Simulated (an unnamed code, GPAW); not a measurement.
# 1T-HfS2 under arsenene, AB in an electric field

How does 1T-HfS2 under arsenene, AB screen a perpendicular field?

Program: GPAW 26.7.0 and the unnamed code. Level of theory: unnamed-code plane waves; layer without images along its normal, relaxation of atoms and in-plane cell, with D3(BJ) dispersion, in the first sound run; inputs show where later runs differ. Results are calculated unless marked as measured.

**1. Starting point**

The cell holds 5 atoms: 2 S, 1 Hf and 2 As. Cell: a = 3.625 Å, b = 3.625 Å, c = 21.612 Å, α = 90.0°, β = 90.0°, γ = 120.0°. Regions: layer 1: 1T-HfS2, 3 atoms (2 S and 1 Hf); layer 2: arsenene, 2 atoms (2 As). Vacuum lies along c.

**2. Relaxation**

Forces are removed first; all later runs use this geometry.

input.yaml

```yaml
crystal:
  lattice:
    - [3.625, 0.0, 0.0]
    - [-1.8125, 3.1393420887, 0.0]
    - [0.0, 0.0, 21.6121591907]
  atoms:
    - { symbol: S, position: [0.6666666667, 0.3333333333, 0.3238917472] }
    - { symbol: Hf, position: [0.0, 0.0, 0.3982054509] }
    - { symbol: S, position: [0.3333333333, 0.6666666667, 0.4725191546] }
    - { symbol: As, position: [0.0, 0.0, 0.6113299034] }
    - { symbol: As, position: [0.6666666667, 0.3333333333, 0.6761082528] }
  periodic: [true, true, false]
kpoints:
  mp_grid: { grid: [9, 9, 1] }
hamiltonian:
  xc: pbe
  dispersion: d3bj
scf:
  occupations: { method: fermi_dirac, width: 0.05 }
relax:
  f_tol: 0.01
  max_steps: 90
  cell: {}
```

On the command line:

```
> dft run input.yaml --threads 4 --pin off --max-ram 8192MiB --backend cpu --events-out ev --progress --plain --runs-dir out
```

Numbers of over 12 decimals in the logs are rounded to 6 here.

Log:

```text
Warning: crystal.periodic: the lattice vector that does not repeat stood 0.000° off the slab's normal, 21.612 Å along it as the deck builds it. The run solves the slab on a vector along the normal, 39.024 Å long, with every atom where it was (on the deck's vector they left 14.00 Å outside them, and the widest stretch free of ions among them is 3.00 Å). A fractional position that the run reports is one of the run's ce [...]
crystal.periodic: the lattice vector that does not repeat stood 0.000° off the slab's normal, 21.612 Å along it as the deck builds it. The run solves the slab on a vector along the normal, 39.024 Å long, with every atom where it was (on the deck's vector they left 14.00 Å outside them, and the widest stretch free of ions among them is 3.00 Å). A fractional position that the run reports is one of the run's cell, which [...]
Engine: dft, x86_64-unknown-linux-gnu
Pseudopotentials: kind: paw
Pseudopotential: S, paw, valence charge 6, recommended cutoff 420 eV (normal), S.paw
Pseudopotential: Hf, paw, valence charge 26, recommended cutoff 420 eV (normal), Hf.paw
Pseudopotential: As, paw, valence charge 15, recommended cutoff 420 eV (normal), As.paw
Functional definition: PBE
  parameter kappa = 0.804
  parameter beta = 0.066725
  exchange = pbe_x(kappa = kappa, mu = beta*pi^2/3)
  correlation = pbe_c(beta = beta)
Crystal: 5 atoms, lattice volume = 444.101 Å³
Basis set: ecut = 420 eV, 8567 PW (Γ), exchange–correlation on 50×50×540 points (8 copies of the dense FFT grid, shifted against one another)
Bands: 41, of which v1, the nominal top of the filled ones, is band 34 counted from 1 (33 counted from 0)
Symmetry: 6 space group operations
Space group: P3m1 (ITA 156), of the structure as read, at distance tolerance 7.6e-5 Å
k-points: 12 of 81 (time reversal used)
Non-local potential: S, projectors of the file, l = 0: 2, l = 1: 2, l = 2: 2
Non-local potential: Hf, projectors of the file, l = 0: 3, l = 1: 2, l = 2: 2, l = 3: 3
Non-local potential: As, projectors of the file, l = 0: 2, l = 1: 2, l = 2: 3, l = 3: 1
PAW form: soft (Blöchl's): semilocal exchange-correlation on the pseudo side does not see the compensation charge
PAW one-centre angular grid: S, 110 points (default); XC on 64 Gauss nodes
PAW one-centre angular grid: Hf, 590 points (default); XC on 64 Gauss nodes
PAW one-centre angular grid: As, 590 points (default); XC on 64 Gauss nodes
Initial density: superposition of atomic densities (neutral atoms: chi_scale 0, normalization atom), corrected by the library's trained network
Initial wavefunctions: pseudopotential atomic-orbital guess
Functional: x = pbe(κ = 0.804, μ = 0.219515), c = pbe(β = 0.066725)
SCF iter   1: F=—  HF=-27243.559311 eV  |F-HF|=—  |Δ(HF+E_count)|=         —  Δρ=1.21e-3  dr2=2.39e-1  ethr=1.77e-3  ⟨swp⟩=13.0  Hψ=2833  notcnv=0
preconditioner: auto → Resta (q_TF=auto, 1.996 Å⁻¹)  ε∞=2.1  [insulator: Δε(μ)=0.794 eV  Ē_g=10.828 eV  σ=0.050 eV  W_gap=1.00  n_scr=24 (ndim 8)  ℏωp=11.1 eV  f_vac=0.715  D(μ)=0.00/eV (n_scr^D=0)  ε∞_Penn≈2.1  vacuum switching on, ρ_ref=8.5e-3 e/Å³]
SCF iter   2: F=—  HF=-27243.619358 eV  |F-HF|=—  |Δ(HF+E_count)|=   6.00e-2  Δρ=4.24e-3  dr2=2.89e0  ethr=3.51e-4  ⟨swp⟩=4.1  Hψ=873  notcnv=0  defer=23  recentre
preconditioner: auto → LDOS  [insulator: Δε(μ)=0.195 eV  Ē_g=11.034 eV  σ=0.050 eV  W_gap=0.50  n_scr=24 (ndim 8)  ℏωp=11.1 eV  f_vac=0.715  D(μ)=3.02/eV (n_scr^D=12)  ε∞_Penn≈2.0  β→1.0]
SCF iter   3: F=—  HF=-27243.545392 eV  |F-HF|=—  |Δ(HF+E_count)|=   7.40e-2  Δρ=9.45e-4  dr2=1.41e-1  ethr=3.51e-4  ⟨swp⟩=3.8  Hψ=830  notcnv=0  defer=15
SCF iter   4: F=—  HF=-27243.532345 eV  |F-HF|=—  |Δ(HF+E_count)|=   1.30e-2  Δρ=8.11e-4  dr2=6.82e-2  ethr=2.07e-4  ⟨swp⟩=2.0  Hψ=648  notcnv=0  defer=17
SCF iter   5: F=—  HF=-27243.523004 eV  |F-HF|=—  |Δ(HF+E_count)|=   9.34e-3  Δρ=6.99e-4  dr2=5.08e-3  ethr=1.00e-4  ⟨swp⟩=2.9  Hψ=732  notcnv=0  defer=18
SCF iter   6: F=—  HF=-27243.614926 eV  |F-HF|=—  |Δ(HF+E_count)|=   9.19e-2  Δρ=4.04e-3  dr2=2.87e0  ethr=7.47e-6  ⟨swp⟩=4.2  Hψ=1131  notcnv=0  defer=21
SCF iter   7: F=—  HF=-27243.524308 eV  |F-HF|=—  |Δ(HF+E_count)|=   9.06e-2  Δρ=3.66e-4  dr2=2.40e-2  ethr=7.47e-6  ⟨swp⟩=3.8  Hψ=1239  notcnv=0  defer=18
SCF iter   8: F=—  HF=-27243.522341 eV  |F-HF|=—  |Δ(HF+E_count)|=   1.97e-3  Δρ=1.25e-4  dr2=1.82e-3  ethr=7.47e-6  ⟨swp⟩=2.2  Hψ=665  notcnv=0  defer=18
SCF iter   9: F=—  HF=-27243.522316 eV  |F-HF|=—  |Δ(HF+E_count)|=   2.53e-5  Δρ=8.94e-5  dr2=1.32e-3  ethr=2.67e-6  ⟨swp⟩=2.0  Hψ=562  notcnv=0  defer=18
SCF iter  10: F=—  HF=-27243.522249 eV  |F-HF|=—  |Δ(HF+E_count)|=   6.68e-5  Δρ=4.93e-5  dr2=3.91e-4  ethr=1.94e-6  ⟨swp⟩=1.9  Hψ=560  notcnv=0  defer=18
SCF iter  11: F=—  HF=-27243.522225 eV  |F-HF|=—  |Δ(HF+E_count)|=   2.36e-5  Δρ=2.29e-5  dr2=7.36e-5  ethr=5.75e-7  ⟨swp⟩=1.8  Hψ=577  notcnv=0  defer=18
SCF iter  12: F=—  HF=-27243.522188 eV  |F-HF|=—  |Δ(HF+E_count)|=   3.72e-5  Δρ=4.51e-6  dr2=1.98e-7  ethr=1.47e-10  ⟨swp⟩=7.3  Hψ=2818  notcnv=0
SCF iter  13: F=—  HF=-27243.522188 eV  |F-HF|=—  |Δ(HF+E_count)|=   2.19e-7  Δρ=4.15e-6  dr2=2.78e-6  ethr=1.47e-10  ⟨swp⟩=5.3  Hψ=1769  notcnv=0  recentre
SCF iter  14: F=-27243.522188 eV  HF=-27243.522188 eV  |F-HF|=1.52e-8  |Δ(HF+E_count)|=   1.56e-7  Δρ=8.25e-7  dr2=1.89e-8  ethr=1.47e-10  ⟨swp⟩=4.0  Hψ=2076  notcnv=0
SCF 1 converged in 14 iterations: F = -27243.522188 eV  dr2 = 1.89e-8
  greatest PAW one-centre occupation: 0.999 electrons in one spin orbital (limit 2), on the As atom at site 3 (counted from 0), in its partial waves of l = 2
relax step   1: F+E_penalty+E_count = -27243.52218799 eV  Δ(F+E_penalty+E_count) = +0.000e0 eV  max|allowed force component| = 1.723e0 eV/Å  Δτ_max = 0.0000 Å  P = -4.687 N/m  Ω = 444.101 Å³  fix = [c, alpha, beta]  reactions: c -0.000 N/m  (14 SCF iters, dr2 threshold 1.00e-7 eV, accepted)
Crystal: 5 atoms, lattice volume = 440.205 Å³
Basis set: ecut = 420 eV, 8495 PW (Γ), exchange–correlation on 50×50×540 points (8 copies of the dense FFT grid, shifted against one another)
Initial density: handed on by an earlier stage of this run
Initial wavefunctions: those handed on with the density
iter 1 solved again at ethr=4.02e-4 eV; its pass at ethr=3.10e-3 eV (dr2=2.73e-1 eV) is discarded
SCF iter   1: F=—  HF=-27243.840035 eV  |F-HF|=—  |Δ(HF+E_count)|=         —  Δρ=4.51e-3  dr2=3.35e-1  ethr=4.02e-4  ⟨swp⟩=2.7  Hψ=3025  notcnv=0
[...]
preconditioner: auto → LDOS  [insulator: Δε(μ)=0.230 eV  Ē_g=11.113 eV  σ=0.050 eV  W_gap=0.82  n_scr=24 (ndim 8)  ℏωp=11.2 eV  f_vac=0.726  D(μ)=0.57/eV (n_scr^D=6)  ε∞_Penn≈2.0  β→1.0]
SCF iter   2: F=—  HF=-27243.810563 eV  |F-HF|=—  |Δ(HF+E_count)|=   1.76e-2  Δρ=2.57e-3  dr2=1.35e-1  ethr=1.46e-4  ⟨swp⟩=4.2  Hψ=1096  notcnv=0
SCF iter   3: F=—  HF=-27243.790175 eV  |F-HF|=—  |Δ(HF+E_count)|=   2.04e-2  Δρ=8.91e-4  dr2=1.39e-2  ethr=1.46e-4  ⟨swp⟩=3.8  Hψ=886  notcnv=0
SCF iter   4: F=—  HF=-27243.789060 eV  |F-HF|=—  |Δ(HF+E_count)|=   1.11e-3  Δρ=3.36e-4  dr2=1.61e-3  ethr=2.04e-5  ⟨swp⟩=2.8  Hψ=892  notcnv=0  defer=1
SCF iter   5: F=—  HF=-27243.788816 eV  |F-HF|=—  |Δ(HF+E_count)|=   2.45e-4  Δρ=9.04e-5  dr2=3.85e-5  ethr=2.37e-6  ⟨swp⟩=2.9  Hψ=792  notcnv=0  defer=1
SCF iter   6: F=—  HF=-27243.788847 eV  |F-HF|=—  |Δ(HF+E_count)|=   3.12e-5  Δρ=3.47e-5  dr2=9.45e-6  ethr=5.66e-8  ⟨swp⟩=3.2  Hψ=1105  notcnv=0  defer=1
SCF iter   7: F=-27243.788848 eV  HF=-27243.788848 eV  |F-HF|=3.89e-7  |Δ(HF+E_count)|=   9.31e-7  Δρ=9.51e-6  dr2=3.52e-7  ethr=7.35e-10  ⟨swp⟩=6.1  Hψ=2844  notcnv=0
SCF 3 converged in 7 iterations: F = -27243.788848 eV  dr2 = 3.52e-7
relax step   3: F+E_penalty+E_count = -27243.78884812 eV  Δ(F+E_penalty+E_count) = -2.404e-2 eV  max|allowed force component| = 1.413e-1 eV/Å  Δτ_max = 0.1700 Å  P = -0.116 N/m  Ω = 438.188 Å³  energy of the carried Pulay correction = +1.934e-4 eV  fix = [c, alpha, beta]  reactions: c -0.000 N/m  (7 SCF iters, dr2 threshold 5.00e-7 eV, accepted)
[...]
relax step   4: F+E_penalty+E_count = -27243.79204095 eV  Δ(F+E_penalty+E_count) = -3.193e-3 eV  max|allowed force component| = 1.146e-1 eV/Å  Δτ_max = 0.1822 Å  P = -0.515 N/m  Ω = 438.544 Å³  energy of the carried Pulay correction = +1.817e-4 eV  fix = [c, alpha, beta]  reactions: c -0.000 N/m  (8 SCF iters, dr2 threshold 5.00e-7 eV, accepted)
[...]
relax step   5: F+E_penalty+E_count = -27243.79290986 eV  Δ(F+E_penalty+E_count) = -8.689e-4 eV  max|allowed force component| = 2.285e-1 eV/Å  Δτ_max = 0.0403 Å  P = -0.295 N/m  Ω = 437.526 Å³  energy of the carried Pulay correction = +2.152e-4 eV  fix = [c, alpha, beta]  reactions: c -0.000 N/m  (7 SCF iters, dr2 threshold 5.00e-7 eV, accepted)
[...]
relax step   6: F+E_penalty+E_count = -27243.79578081 eV  Δ(F+E_penalty+E_count) = -2.871e-3 eV  max|allowed force component| = 2.486e-2 eV/Å  Δτ_max = 0.0427 Å  P = -0.118 N/m  Ω = 437.823 Å³  energy of the carried Pulay correction = +2.054e-4 eV  fix = [c, alpha, beta]  reactions: c -0.000 N/m  (7 SCF iters, dr2 threshold 5.00e-7 eV, accepted)
[...]
relax step   7: F+E_penalty+E_count = -27243.79590842 eV  Δ(F+E_penalty+E_count) = -1.276e-4 eV  max|allowed force component| = 1.683e-3 eV/Å  Δτ_max = 0.0071 Å  P = -0.013 N/m  Ω = 437.342 Å³  energy of the carried Pulay correction = +2.213e-4 eV  fix = [c, alpha, beta]  reactions: c -0.000 N/m  (7 SCF iters, dr2 threshold 3.86e-8 eV, accepted)
Initial wavefunctions: pseudopotential atomic-orbital guess (no wavefunctions were taken with the density)
iter 1 solved again at ethr=1.69e-7 eV; its pass at ethr=3.10e-3 eV (dr2=1.15e-4 eV) is discarded
SCF iter   1: F=—  HF=-27243.795617 eV  |F-HF|=—  |Δ(HF+E_count)|=         —  Δρ=6.36e-6  dr2=4.47e-8  ethr=1.69e-7  ⟨swp⟩=6.0  Hψ=5141  notcnv=0
eigensolver tolerance schedule: the retry pair's looser diagonalisation over-reported the residual by 2574.36 of it (diagonalisation noise at 0.16 of the residual, at the tolerance the schedule requests for it); recorded, not acted on — ethr = c·dr2/N_el stays at c = 1.0e-1
preconditioner: auto → LDOS  [insulator: Δε(μ)=0.230 eV  Ē_g=11.118 eV  σ=0.050 eV  W_gap=0.81  n_scr=24 (ndim 8)  ℏωp=11.2 eV  f_vac=0.721  D(μ)=0.35/eV (n_scr^D=4)  ε∞_Penn≈2.0  β→1.0]
SCF iter   2: F=—  HF=-27243.795680 eV  |F-HF|=—  |Δ(HF+E_count)|=   6.31e-5  Δρ=4.54e-6  dr2=7.88e-8  ethr=6.57e-11  ⟨swp⟩=4.9  Hψ=1726  notcnv=0
SCF iter   3: F=—  HF=-27243.795680 eV  |F-HF|=—  |Δ(HF+E_count)|=   1.87e-7  Δρ=2.50e-6  dr2=3.55e-8  ethr=6.57e-11  ⟨swp⟩=3.8  Hψ=1174  notcnv=0
SCF iter   4: F=—  HF=-27243.795680 eV  |F-HF|=—  |Δ(HF+E_count)|=   1.67e-8  Δρ=5.75e-7  dr2=4.26e-9  ethr=5.22e-11  ⟨swp⟩=2.9  Hψ=1080  notcnv=0
SCF iter   5: F=—  HF=-27243.795680 eV  |F-HF|=—  |Δ(HF+E_count)|=  3.20e-10  Δρ=1.90e-7  dr2=3.47e-10  ethr=6.27e-12  ⟨swp⟩=3.2  Hψ=873  notcnv=0
SCF iter   6: F=—  HF=-27243.795680 eV  |F-HF|=—  |Δ(HF+E_count)|=  4.29e-10  Δρ=7.89e-8  dr2=7.25e-11  ethr=1.00e-12  ⟨swp⟩=3.1  Hψ=1013  notcnv=0
SCF iter   7: F=-27243.795680 eV  HF=-27243.795680 eV  |F-HF|=5.09e-11  |Δ(HF+E_count)|=  7.28e-12  Δρ=2.72e-8  dr2=4.45e-12  ethr=1.00e-12  ⟨swp⟩=9.0  Hψ=3251  notcnv=0
SCF 8 converged in 7 iterations: F = -27243.795680 eV  dr2 = 4.45e-12
relax step   8: F+E_penalty+E_count = -27243.79567992 eV  Δ(F+E_penalty+E_count) = +2.285e-4 eV  max|allowed force component| = 1.676e-3 eV/Å  Δτ_max = 0.0000 Å  P = -0.012 N/m  Ω = 437.342 Å³  fix = [c, alpha, beta]  reactions: c -0.000 N/m  stress off target by 1.20e-2 N/m on what of the cell is left free  SCF on the basis re-selected at this cell (its energy is not comparable with the rows above)  (7 SCF iters)
basis re-selected at this cell: Δ(F+E_penalty+E_count) = +2.285e-4 eV, ΔP = +0.001 N/m vs the last step (what re-selecting the basis moved, of the pressure what is left beyond the Pulay correction that the steps carried, after the strain that the cell walked since its last selection, with what the two solves' SCF thresholds leave and, on support functions, any second-order correction that the steps lacked; it is no m [...]
SCF converged after 7 iterations
Free energy (F): -27243.795680 eV
Harris-Foulkes:  -27243.795680 eV  (|F-HF|=5.09e-11)
Internal energy: -27243.792065 eV  (E = F + TS)
E sigma→0 (E₀):  -27243.793873 eV
Entropy (-TS):   -0.003615 eV (-0.723 meV/atom)
Fermi energy:    -5.296895 eV
--- Per-component energies (eV) ---
  E_band       = -1703.438887
  E_kinetic    = 839.286429
  E_local      = -258167.404825  (includes V_loc(G=0)·N_el)
  E_nonlocal   = -2528.270331
  E_hartree    = 128435.227309
  E_xc         = -652.168667
  E_vxc        = -598.573709  (∫ρ·V_xc dr)
  E_paw        = -11796.603590  (= ΣΔE_a)
  E_vpaw       = 1881.068560  (= ΣTr[D̂ρ^β])
  E_aug_tail   = 0.000016  (compensation charges beyond the density's cutoff)
  E_ewald      = 116627.528430
  E_disp       = -1.386836  (pairwise vdW)
  E_smearing   = -0.003615  (= −TS)
  E_closure    = 0.000000  (closes the sum)
  Σ components = -27243.795680   (vs F -27243.795680, Δ=0.00e0)
--- Forces (eV/Å), atoms counted from 1 ---
  atom   1  S      0.00000000     0.00000000    -0.00006019
  atom   2  Hf    -0.00000000     0.00000000     0.00136545
  atom   3  S      0.00000000    -0.00000000     0.00033011
  atom   4  As     0.00000000     0.00000000     0.00004032
  atom   5  As     0.00000000    -0.00000000    -0.00167571
  max |Σ_I F_I| component: 1.83e-8 eV/Å
--- 2D stress c σ (N/m, compression-positive) ---
       -0.012014       0.000000      -0.000000
        0.000000      -0.012014      -0.000000
       -0.000000      -0.000000      -0.000000
  P = ½ c Tr σ = -0.0120 N/m
--- Relaxed structure (7 steps of the walk, 7 accepted, 1 SCFs on fresh bases) ---
  F+E_penalty+E_count = -27243.79567992 eV   max|allowed force component| = 1.676e-3 eV/Å   (the final SCF, on the basis selected at the relaxed cell)
  cell:  # Å, volume = 437.3421 Å³
    - [3.597309, 0.0, 0]
    - [-1.798654, 3.115361, 0]
    - [0, 0, 39.024318]
  atoms:
    - { symbol: S, position: [0.666667, 0.333333, 0.183985] }
    - { symbol: Hf, position: [-3.0577317528970286e-17, -7.401486830726674e-18, 0.221436] }
    - { symbol: S, position: [0.333333, 0.666667, 0.259060] }
    - { symbol: As, position: [-3.3634814951898676e-17, -7.401486830726668e-18, 0.337252] }
    - { symbol: As, position: [0.666667, 0.333333, 0.372860] }
```

The job ended after 34 s (4 threads of Intel Xeon Platinum 8488C (Sapphire Rapids), shared host; peak memory 0.93 GiB; 2.1 min of CPU time).

Relaxation path:

| step | energy less that of the first step (eV) | largest force component (eV/Å) | volume (Å³) |
| --- | --- | --- | --- |
| 1 | 0.0000 | 1.7231 | 444.10 |
| 2 | -0.2426 | 0.6414 | 440.21 |
| 3 | -0.2667 | 0.1413 | 438.19 |
| 4 | -0.2699 | 0.1146 | 438.54 |
| 5 | -0.2707 | 0.2285 | 437.53 |
| 6 | -0.2736 | 0.0249 | 437.82 |
| 7 | -0.2737 | 0.0017 | 437.34 |
| 8* | -0.2735 | 0.0017 | 437.34 |

Relaxation steps marked * repeat the geometry before them on a plane-wave basis chosen anew for their cell, so energy and pressure can jump there.

Forces are held to the 6 operations that the run works with; a distortion that breaks them can't arise in this run.

| cell as run | before | after | change |
| --- | --- | --- | --- |
| a (Å) | 3.625 | 3.597 | -0.8 % |
| b (Å) | 3.625 | 3.597 | -0.8 % |

The atoms that moved most (Å, along periodic axes as changes of fractional coordinates times the final cell, across vacuum about the mean position):

| atom | dx | dy | dz | length |
| --- | --- | --- | --- | --- |
| S1 | 0.000 | 0.000 | 0.180 | 0.180 |
| S3 | 0.000 | 0.000 | -0.103 | 0.103 |
| As5 | 0.000 | 0.000 | -0.062 | 0.062 |
| As4 | 0.000 | 0.000 | -0.051 | 0.051 |
| Hf2 | 0.000 | 0.000 | 0.035 | 0.035 |

Final coordinates:

```cif
data_structure
_symmetry_space_group_name_H-M 'P 1'
_symmetry_Int_Tables_number 1
_cell_length_a 3.5973
_cell_length_b 3.5973
_cell_length_c 39.0243
_cell_angle_alpha 90.000
_cell_angle_beta 90.000
_cell_angle_gamma 120.000
_cell_volume 437.34
loop_
_atom_site_label
_atom_site_type_symbol
_atom_site_fract_x
_atom_site_fract_y
_atom_site_fract_z
_atom_site_occupancy
S1 S 0.66667 0.33333 0.18398 1
Hf2 Hf 0.00000 0.00000 0.22144 1
S3 S 0.33333 0.66667 0.25906 1
As4 As 0.00000 0.00000 0.33725 1
As5 As 0.66667 0.33333 0.37286 1
```

This step gave:

| Quantity | Value |
| --- | --- |
| free energy | -27243.7957 eV |
| smearing term TS | 0.003615 eV |
| gap by band count | 0.2303 eV |
| symmetry operations | 6 |

The relaxation lowered the energy of the cell by 0.273 eV.

(Continued in part 2 of 2.)

[Logs are printed without paths, hosts, clocks, repeated set-up lines and the standing remarks that a program may print on its own settings, such as how far it seeks lower states.]

[Hosts, paths, dates, database ids (printed as entryN), source tags and the programs' standing remarks are cut or masked in the printed files.]
